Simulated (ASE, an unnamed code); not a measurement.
# Σ3 (111)[11-2] symmetric tilt boundary in Na2S (72 atoms): cost and accuracy of settings, part 2 of 2

One fixed geometry of Σ3 (111)[11-2] symmetric tilt boundary in Na2S (72 atoms) is solved on a ladder of settings. A setting counts as converged where the r.m.s. difference of forces stays under 1 % of the r.m.s. force.

unnamed code; Kohn-Sham DFT, PBE, PAW (set soft_2), plane waves.

The cell: 24 S and 48 Na. The host structure and its lattice constant were typed by rule, without a check against the phase diagram.

So far. Step 7 (Support functions medium): Forces differ from the reference by 1.6 meV/Å r.m.s., 0.26 % of their size, well within a tolerance of 1 %; the energy by -0.58 meV/atom. It took 3.5 min and 17 cycles; the reference's time can't be set against it, since the two runs asked for unlike analyses. Step 8 (Accuracy high): Forces differ from the reference by 0.003 meV/Å r.m.s., 5.0e-4 % of their size.

## 10. What the reference run shows (continued)

ELF in the ca plane at fractional y = 0.000, with atoms of S and Na within 0.2 Å of it. It is the smooth field of the valence electrons, not physical close to the nuclei.

Ten even steps from '0' (0.01) to '9' (0.87), each cell a mean:
```
00036465000000023102799999961012101220016998
11003551000000000002578987420001246752003799
45410000000000000001245521000036899985100135
78875320000000000000011002430059999998301331
99999862001100000000000036563069964898304655
99889972046630000000000055254069920699405426
98238981164561000000000036563069954899404656
97118981263451011000000003530169999998401453
99779971046521454200000000000158999975300000
99999861001136887400000000000035776310000000
47888630024799998500231000000012321022100000
01245310269986899502666200000000000466500000
43001100379940499504536400000000002644620000
56300000379952699504646400000000002644620000
25400000268999999501564100100000000366400000
66300000147999997300000134420000000011000000
42000000025788642000135788741000000000000122
00000000012442000002689999862001100000001356
00000000000100255302899889971046520000002689
00002330000001655612898238981264561000014799
00026664000002643612897128981263461000025899
00046255100000566502899779971156630000026997
```
Columns run along c (16.0 Å, from fractional 0.29 to 1.00 of the cell), rows up along a (8.0 Å). Atoms in or near the plane, at fractional coordinates: Na at (0.37, 0.00), S at (0.33, 0.66), Na at (0.46, 0.66), S at (0.50, 0.41), Na at (0.87, 0.40), Na at (0.63, 0.40), S at (0.83, 0.74), Na at (0.71, 0.74), Na at (0.96, 0.74), S at (0.67, 0.07), Na at (0.54, 0.07), Na at (0.79, 0.07).

Forces differ by site in this geometry: Na atoms with 2 neighbours bear 2.2 eV/Å on average, against 0.14 eV/Å for those with 4. Mean Löwdin charges: Na +0.63, S -1.17 e (they miss 0.37 % of the electrons, so they add up to more than the cell's charge). The largest share in the top eV of filled states is S p (97 % of the projected weight), and in the lowest eV of empty states Na s (65 % of the projected weight).

## 11. Structure statistics

Bonds and neighbours are counted at the geometry of the runs.

Density 1.85 g/cm³, 23.33 Å³ an atom.

Pair distribution functions g(r), in bins of 0.1 Å:

| r (Å) | total | Na-Na | Na-S | S-S |
| --- | --- | --- | --- | --- |
| 2.15 | 0.00 | 0.00 | 0.00 | 0.00 |
| 2.25 | 0.40 | 0.00 | 0.91 | 0.00 |
| 2.35 | 0.37 | 0.00 | 0.82 | 0.00 |
| 2.45 | 0.00 | 0.00 | 0.00 | 0.00 |
| 2.55 | 0.00 | 0.00 | 0.00 | 0.00 |
| 2.65 | 0.00 | 0.00 | 0.00 | 0.00 |
| 2.75 | 1.67 | 0.00 | 3.77 | 0.00 |
| 2.85 | 8.51 | 0.00 | 19.10 | 0.00 |
| 2.95 | 0.12 | 0.00 | 0.27 | 0.00 |
| 3.05 | 0.88 | 1.85 | 0.12 | 0.00 |
| 3.15 | 0.89 | 0.23 | 1.76 | 0.00 |
| 3.25 | 4.70 | 10.60 | 0.00 | 0.00 |
| 3.35 | 1.03 | 2.31 | 0.00 | 0.00 |
| 3.45 | 0.00 | 0.00 | 0.00 | 0.00 |
| 3.55 | 0.00 | 0.00 | 0.00 | 0.00 |
| 3.65 | 0.08 | 0.09 | 0.09 | 0.00 |
| 3.75 | 0.92 | 0.82 | 1.23 | 0.00 |
| 3.85 | 0.17 | 0.40 | 0.00 | 0.00 |
| 3.95 | 0.00 | 0.00 | 0.00 | 0.00 |
| 4.05 | 0.00 | 0.00 | 0.00 | 0.00 |
| 4.15 | 0.00 | 0.00 | 0.00 | 0.00 |
| 4.25 | 0.06 | 0.07 | 0.06 | 0.00 |
| 4.35 | 0.60 | 0.43 | 0.43 | 1.96 |
| 4.45 | 0.00 | 0.00 | 0.00 | 0.00 |
| 4.55 | 1.55 | 1.94 | 0.00 | 6.21 |
| 4.65 | 7.10 | 11.00 | 0.00 | 19.90 |
| 4.75 | 0.18 | 0.15 | 0.26 | 0.00 |
| 4.85 | 0.73 | 0.70 | 0.15 | 3.16 |
| 4.95 | 0.00 | 0.00 | 0.00 | 0.00 |
| 5.05 | 0.02 | 0.05 | 0.00 | 0.00 |
| 5.15 | 0.37 | 0.31 | 0.52 | 0.00 |
| 5.25 | 0.26 | 0.00 | 0.59 | 0.00 |
| 5.35 | 2.06 | 0.00 | 4.63 | 0.00 |
| 5.45 | 5.92 | 0.00 | 13.30 | 0.00 |
| 5.55 | 0.27 | 0.30 | 0.30 | 0.00 |
| 5.65 | 2.19 | 4.83 | 0.11 | 0.00 |
| 5.75 | 0.63 | 0.96 | 0.46 | 0.00 |
| 5.85 | 0.01 | 0.03 | 0.00 | 0.00 |
| 5.95 | 0.44 | 0.81 | 0.17 | 0.00 |
| 6.05 | 0.26 | 0.48 | 0.10 | 0.00 |
| 6.15 | 0.15 | 0.34 | 0.00 | 0.00 |
| 6.25 | 0.25 | 0.21 | 0.35 | 0.00 |
| 6.35 | 0.95 | 1.09 | 0.58 | 1.84 |
| 6.45 | 0.27 | 0.36 | 0.00 | 1.00 |

Bonds by pair of elements; cutoffs follow the first minimum of g(r), held within bounds set by covalent radii, and pairs that aren't listed don't count as bonded:

| pair A-B | cutoff (Å) | bonds | mean length (Å) | spread (Å) | shortest (Å) | B about A | A about B |
| --- | --- | --- | --- | --- | --- | --- | --- |
| Na-S | 3.08 | 168 | 2.81 | 0.114 | 2.23 | 3.5 | 7 |

The cutoff for Na-S falls short of the minimum of g(r), so counts run low and odd coordinations can be artefacts.

How many atoms have how many bonded neighbours:

| element | mean | 2 | 3 | 4 | 5 | 8 |
| --- | --- | --- | --- | --- | --- | --- |
| Na | 3.5 | 8 | 8 | 32 | 0 | 0 |
| S | 7 | 0 | 0 | 0 | 8 | 16 |

For some of the pairs, g(r) has its first main peak near 3.27 Å (Na-Na), 2.83 Å (Na-S) and 4.62 Å (S-S).

The surroundings of Na29, picked at random, nearest first, numbered as they follow in the input and with coordinates relative to it.

| atom | x | y | z | distance (Å) | bonds | Löwdin charge (e) | Fx | Fy | Fz (eV/Å) |
| --- | --- | --- | --- | --- | --- | --- | --- | --- | --- |
| Na29 | 0.00 | 0.00 | 0.00 | 0.00 | 2 | 0.63 | 2.13 | 0.01 | -0.83 |
| S58 | -2.07 | 0.01 | 0.99 | 2.30 | 5 | -1.18 | -2.14 | 0.04 | 0.55 |
| S28 | -0.01 | 0.04 | -2.84 | 2.84 | 8 | -1.17 | 0.06 | -0.05 | 0.13 |
| Na68 | -0.74 | -2.28 | 1.92 | 3.07 | 4 | 0.63 | -0.21 | -0.03 | 0.21 |
| Na71 | -0.76 | 2.34 | 1.88 | 3.09 | 4 | 0.62 | -0.16 | -0.04 | 0.27 |
| S37 | 1.87 | -2.32 | 0.98 | 3.13 | 5 | -1.18 | -1.51 | 0.04 | 0.37 |
| S52 | 1.87 | 2.32 | 0.98 | 3.14 | 5 | -1.18 | -1.51 | 0.00 | 0.37 |
| Na24 | 2.69 | 0.03 | -1.87 | 3.28 | 3 | 0.64 | -0.16 | -0.04 | -0.06 |
| Na3 | -1.34 | -2.31 | -1.90 | 3.28 | 3 | 0.64 | -0.05 | 0.08 | 0.00 |
| Na18 | -1.38 | 2.34 | -1.88 | 3.30 | 3 | 0.64 | 0.03 | 0.00 | -0.03 |

The column of bonds counts only the pairs Na-S within 3.08 Å; other neighbours, such as metal atoms beside each other in a compound, aren't counted, and periodic images can show an atom twice.

## 12. Outcome

```
free energy per atom                             : -1292.6339 eV/atom
density                                          : 1.851 g/cm³
pressure                                         : 1.113 GPa
r.m.s. force component                           : 0.5886 eV/Å
gap (highest filled to lowest empty level) : 2.265 eV
wall time of the 7 DFT runs                      : 9.4 min
```

In words: Tightening the reference moves its forces by 5.0e-4 % with the preset high at the same cutoff, within the tolerance. No finished run tests a higher cutoff or a denser k-mesh on its own, so convergence there is open. Of the other numerical variants, support functions medium (0.26 %) and cutoff 250 eV (0.50 %) stay within 1 % of the reference; Γ point alone (1.2 %) and cutoff 200 eV (1.6 %) lie over 1 %. The change to rPW86 exchange with PBE correlation+rVV10 moves the forces by 8.0 meV/Å r.m.s. (1.4 %). At 72 atoms the run with support functions medium takes roughly 2.5 times the time of plane waves (whose run also made extra analyses, so the like-for-like ratio is larger), in 17 SCF cycles against 8. Differences between support functions and plane waves include what basis error the plane-wave run still has.

Between filled and empty levels lie 2.26 eV on the run's k-points; the mesh holds the band edges only if they fold onto it, so the gap at this level can be narrower or closed, while semilocal functionals tend to narrow gaps against experiment. Forces differ by site in this geometry: Na atoms with 2 neighbours bear 2.2 eV/Å on average, against 0.14 eV/Å for those with 4.

What to keep in mind: The geometry was built by rule, was displaced at random and isn't relaxed at this level: its force components are 0.59 eV/Å r.m.s.

Wall times in the study that this comes from, which may hold more runs than are used here (Na2S, 72 atoms), on shared hosts:

| program | run | level | k-mesh | cutoff | hardware | runs | wall time |
| --- | --- | --- | --- | --- | --- | --- | --- |
| ASE | building the cell | – | – | – | 1 thread of Intel Xeon at 2.80GHz (Skylake/Cascade Lake) | 1 | 0.64 s |
| unnamed code | SCF and DOS | PBE | 2×2×1 | 420 eV | 4 threads of AMD EPYC 7R43 (Zen 3) | 2 | 86 to 88 s each |
| unnamed code | SCF and DOS | – | 2×2×1 | 420 eV | 4 threads of AMD EPYC 7R43 (Zen 3) | 1 | 96 s |
| unnamed code | SCF and DOS (altered settings) | PBE | 2×2×1 | 200 eV | 4 threads of AMD EPYC 7R43 (Zen 3) | 1 | 32 s |
| unnamed code | SCF and DOS (altered settings) | PBE | 1×1×1 | 420 eV | 4 threads of AMD EPYC 7R43 (Zen 3) | 1 | 17 s |
| unnamed code | SCF and DOS (altered settings) | PBE | 2×2×1 | 250 eV | 4 threads of AMD EPYC 7R43 (Zen 3) | 1 | 39 s |
| unnamed code | SCF | PBE, medium-accuracy support functions | 2×2×1 | 420 eV | 4 threads of AMD EPYC 7R43 (Zen 3) | 1 | 3.5 min |

[Logs are printed without paths, hosts, clocks, repeated set-up lines and the standing remarks that a program may print on its own settings, such as how far it seeks lower states.]

[Hosts, paths, dates, database ids (printed as entryN), source tags and the programs' standing remarks are cut or masked in the printed files.]
